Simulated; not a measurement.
# Sr2CoCl2O2 in the K2NiF4 structure: Coulomb interactions for a low-energy model, part 2 of 2

How strongly does the rest of the crystal screen the Co shell of Sr2CoCl2O2 in the K2NiF4 structure?

LDA, without spin polarisation; plane waves, no spin–orbit coupling.

So far. Step 3 (Target: d shell, bands v4 to c1 (loose bound)): On average 80 % of these bands' weight lies on the d shell and 16 % on ligand p.

### 4. Target: d shell, bands v4 to c1 (sum over bands, screening cutoff 100 eV, 20 empty bands)

The whole shell is the model, so no transition inside it screens. The screening is summed over a limited number of empty bands, which is cheaper and leaves a tail out.

File input.yaml:

```yaml
crystal:
  lattice:
    - [-2.038763165, 2.038763165, 7.755993851]
    - [2.038763165, -2.038763165, 7.755993851]
    - [2.038763165, 2.038763165, -7.755993851]
  atoms:
    - { symbol: Sr, position: [0.393606023, 0.393606023, 0.0] }
    - { symbol: Sr, position: [0.606393977, 0.606393977, 0.0] }
    - { symbol: Co, position: [0.0, 0.0, 0.0] }
    - { symbol: O, position: [0.0, 0.5, 0.5] }
    - { symbol: O, position: [0.5, 0.0, 0.5] }
    - { symbol: Cl, position: [0.178982081, 0.178982081, 0.0] }
    - { symbol: Cl, position: [0.821017919, 0.821017919, 0.0] }
kpoints:
  mp_grid: { grid: [5, 5, 5] }
hamiltonian:
  xc: lda
scf:
  occupations: { method: fermi_dirac, width: 0.1 }
  n_extra_bands: 16
output:
  eigenvalues: true
  crpa:
    kmesh: [5, 5, 5]
    target_bands: [v4, c1]
    projections: [{ species: Co, l: d }]
    accuracy: sum_over_states
    n_empty_bands: 20
    ecut_chi: 100
magnetization:
  spin_polarized: false
```

Launch:

```console
$ dft run input.yaml --threads 4 --pin off --max-ram 8192MiB --backend cpu --events-out ev --progress --plain --runs-dir out
```

Numbers of over 12 decimals in the logs are rounded to 6 here.

The program printed:

```text
[...]
Crystal: 7 atoms, lattice volume = 128.953 Å³
Basis set: ecut = 420 eV, 2509 PW (Γ)
Bands: 48, of which v1, the nominal top of the filled ones, is band 32 counted from 1 (31 counted from 0)
Symmetry: 16 space group operations
[...]
k-points: 18 of 125
[...]
χ-basis size per q: N_G = 288..305
[...]
U and J over all bands: no bound (output.crpa.accuracy: sum_over_states); those below are of the sums over the bands read on the sphere of ecut_chi, with what the atoms add
[...]
screened: U = 4.9906 eV, U' = 3.8378 eV, J = 0.5467 eV
      screened d-shell averages: U_bar = F0 = 4.0684 eV, J_bar = 0.7772 eV
      bare: V = 19.5047 eV, V' = 18.1409 eV, J = 0.6265 eV
      bare d-shell averages: V_bar = F0 = 18.4136 eV, J_bar = 0.8993 eV
[...]
[key lines of the parts left out:]
SCF converged after 12 iterations
Free energy (F): -15159.325165 eV
Fermi energy:    8.336059 eV
```

It took 70 s on 4 threads of Arm Neoverse V2, shared host; peak memory 0.88 GiB; 4.4 min of CPU time.

On average 80 % of these bands' weight lies on the d shell and 16 % on ligand p.

crpa.toml:

```text
format = "dft-crpa/5"
scheme = "band"
gauge = "projected_orbitals"
pair_densities = "all_electron"
channels = "unpolarised"
target_bands = [29, 33] # 1-based inclusive; [v4, c1]
n_wann = 5
kmesh = [5, 5, 5]
coulomb_singularity = "probe_charge" # how the value at q + G = 0 is made
n_bands = 52 # of the sum over states
n_bands_solved = 57 # n_bands and the guard bands above it
multiplets_cut = [{ ik = 0, bands_in_whole_multiplets = 51, multiplet_ends_at = 53 }, { ik = 34, bands_in_whole_multiplets = 51, multiplet_ends_at = 53 }, { ik = 121, bands_in_whole_multiplets = 51, multiplet_ends_at = 53 }] # where n_bands ends inside a multiplet, whose members the sum reads at an even weight
ecut_chi_ev = 100.0 # of the sum over states
n_g_chi_min = 288 # of the sum over states
n_g_chi_max = 305 # of the sum over states
occupation_method = "tetrahedron_uncorrected" # the fill of the pass's bands
window_electrons = 7.000000000000021
eps_inv_head = 0.2779080869111696 # over all bands where the run has bounds, under no bound itself
head_ev = 0.38489310630296525 # what the value at q + G = 0 adds to the screened u_ev, u_prime_ev and u_bar_ev
gauge_min_gram_eig = 0.5551431245670243
accuracy = "sum_over_states" # no bound

[[shells]]
site = 2 # counted from 0, as a deck's `site` is
l = "d"
label = "3D" # of the pseudo-atomic shell
wannier_functions = [1, 2, 3, 4, 5] # counted from 1, as the tensor files' indices are
mr = [1, 2, 3, 4, 5] # each function's real harmonic by wannier90's number, 1 to 2l+1, in the order of wannier_functions

[shells.screened]
u_ev = 4.990634931089501
u_prime_ev = 3.837783882481367
j_ev = 0.5466679374119792
u_bar_ev = 4.068354092202993
j_bar_ev = 0.7772381471336058

[shells.bare]
v_ev = 19.504703428022548
v_prime_ev = 18.140855131697165
j_ev = 0.6264956604105594
v_bar_ev = 18.413624790962242
j_bar_ev = 0.8992653196756359
```

| shell | U (eV) | U′ (eV) | J (eV) | bare U (eV) | bare J (eV) |
| --- | --- | --- | --- | --- | --- |
| Co3 d | 4.99 | 3.84 | 0.55 | 19.50 | 0.63 |

### 5. Target: tried as d shell, bands v4 to c1 (loose bound, smooth pair densities)

This window is tried by its count of bands; whether the orbitals span it shows in the run. The screening is solved for all empty bands at once, to a loose bound. Pair densities without the part inside the atoms miss short-range charge.

Edit input.yaml of step 4 so:

```diff
@@ -26,5 +26,4 @@
     projections: [{ species: Co, l: d }]
-    accuracy: sum_over_states
-    n_empty_bands: 20
-    ecut_chi: 100
+    accuracy: low
+    pair_densities: pseudo
 magnetization:
```

The program printed:

```text
scf.n_extra_bands = 16 over 32 filled bands (N_el = 63.0): the run solves 48 bands
Engine: dft, aarch64-unknown-linux-gnu
Pseudopotentials: kind: paw
Pseudopotential: Sr, paw, valence charge 10, recommended cutoff 420 eV (normal), Sr.paw
Pseudopotential: Co, paw, valence charge 17, recommended cutoff 420 eV (normal), Co.paw
Pseudopotential: O, paw, valence charge 6, recommended cutoff 420 eV (normal), O.paw
Pseudopotential: Cl, paw, valence charge 7, recommended cutoff 420 eV (normal), Cl.paw
Functional definition: SPW92
  exchange = slater_x
[...]
SCF iter  12: F=-15159.325165 eV  HF=-15159.325165 eV  |F-HF|=7.74e-9  |Δ(HF+E_count)|=   6.83e-9  Δρ=4.40e-6  dr2=1.05e-8  ethr=1.59e-10  ⟨swp⟩=10.2  Hψ=3454  notcnv=0
SCF 1 converged in 12 iterations: F = -15159.325165 eV  dr2 = 1.05e-8
[...]
NSCF: frozen V_eff on 18 k-points
NSCF: frozen V_eff on 125 k-points
cRPA screening: q 1/125
cRPA screening: q 2/125
cRPA screening: q 6/125 (q-point 3)
cRPA screening: q 10/125 (q-point 6)
cRPA screening: q 18/125 (q-point 7)
cRPA screening: q 34/125 (q-point 8)
cRPA screening: q 42/125 (q-point 11)
```

Wall time 13 min (4 threads); peak memory 1.4 GiB.

The run was stopped unfinished when the time set aside for it ran out, so what it printed is not taken as a result.

### 6. Target: tried as d shell with ligand p, bands v16 to c1 (loose bound)

This window is tried by its count of bands; whether the orbitals span it shows in the run. The screening is solved for all empty bands at once, to a loose bound.

Edit input.yaml of step 5 so:

```diff
@@ -24,6 +24,5 @@
     kmesh: [5, 5, 5]
-    target_bands: [v4, c1]
-    projections: [{ species: Co, l: d }]
+    target_bands: [v16, c1]
+    projections: [{ species: Co, l: d }, { species: Cl, l: p }, { species: O, l: p }]
     accuracy: low
-    pair_densities: pseudo
 magnetization:
```

The program printed:

```text
scf.n_extra_bands = 16 over 32 filled bands (N_el = 63.0): the run solves 48 bands
Engine: dft, aarch64-unknown-linux-gnu
Pseudopotentials: kind: paw
Pseudopotential: Sr, paw, valence charge 10, recommended cutoff 420 eV (normal), Sr.paw
Pseudopotential: Co, paw, valence charge 17, recommended cutoff 420 eV (normal), Co.paw
Pseudopotential: O, paw, valence charge 6, recommended cutoff 420 eV (normal), O.paw
Pseudopotential: Cl, paw, valence charge 7, recommended cutoff 420 eV (normal), Cl.paw
Functional definition: SPW92
  exchange = slater_x
[...]
SCF iter  11: F=—  HF=-15159.325165 eV  |F-HF|=—  |Δ(HF+E_count)|=   1.08e-6  Δρ=1.42e-5  dr2=1.47e-7  ethr=1.00e-8  ⟨swp⟩=2.2  Hψ=912  notcnv=0  defer=124
SCF iter  12: F=-15159.325165 eV  HF=-15159.325165 eV  |F-HF|=7.74e-9  |Δ(HF+E_count)|=   6.83e-9  Δρ=4.40e-6  dr2=1.05e-8  ethr=1.59e-10  ⟨swp⟩=10.2  Hψ=3454  notcnv=0
SCF 1 converged in 12 iterations: F = -15159.325165 eV  dr2 = 1.05e-8
[...]
NSCF: frozen V_eff on 18 k-points
NSCF: frozen V_eff on 125 k-points
cRPA screening: q 1/125
cRPA screening: q 2/125
cRPA screening: q 4/125 (q-point 3)
```

The job ended after 6.6 min (4 threads; peak memory 2 GiB).

The run was stopped unfinished when the time set aside for it ran out, so what it printed is not taken as a result.

### 7. Side by side

| target | settings | U(Co) (eV) | J (eV) | U over bare U | CPU time |
| --- | --- | --- | --- | --- | --- |
| d shell | loose bound | 4.38 | 0.49 | 0.22 | 1.5 h |
| d shell | sum over bands, screening cutoff 100 eV, 20 empty bands | 4.99 | 0.55 | 0.26 | 4.4 min |

### 8. Results

* U(Co), d shell: 4.38 eV
* J(Co), d shell: 0.495 eV

What this shows: For Co in Sr2CoCl2O2 in the K2NiF4 structure the d shell model has U = 4.38 eV and J = 0.49 eV. In the d shell model screening cuts U from 19.5 to 4.38 eV, while J keeps 79 % of its bare value, since exchange moves no net charge and is hard to screen. The plain sum over bands gives 4.99 eV, +14 % from the bounded value, at 0.048 times its CPU time. The open shell is treated without spin polarisation, as is usual for a model's starting point; a magnetic state would screen otherwise. The values are static and belong to projected orbitals on a coarse mesh, with which they are not converged; they are not the U of linear response. The cell was built from a prototype and relaxed; a distortion that needs a larger cell, or another structure that the compound may prefer, is not captured.

[Logs and program files are shortened in this print: banners, set-up blocks, solver, clock and traceback lines can be left out without a mark of their own.]

[Logs are printed without paths, hosts, clocks, repeated set-up lines and the standing remarks that a program may print on its own settings, such as how far it seeks lower states.]

[Hosts, paths, dates, database ids (printed as entryN), source tags and the programs' standing remarks are cut or masked in the printed files.]

[Where a cell is said to come from a database of computed structures, the database is the Materials Project.]
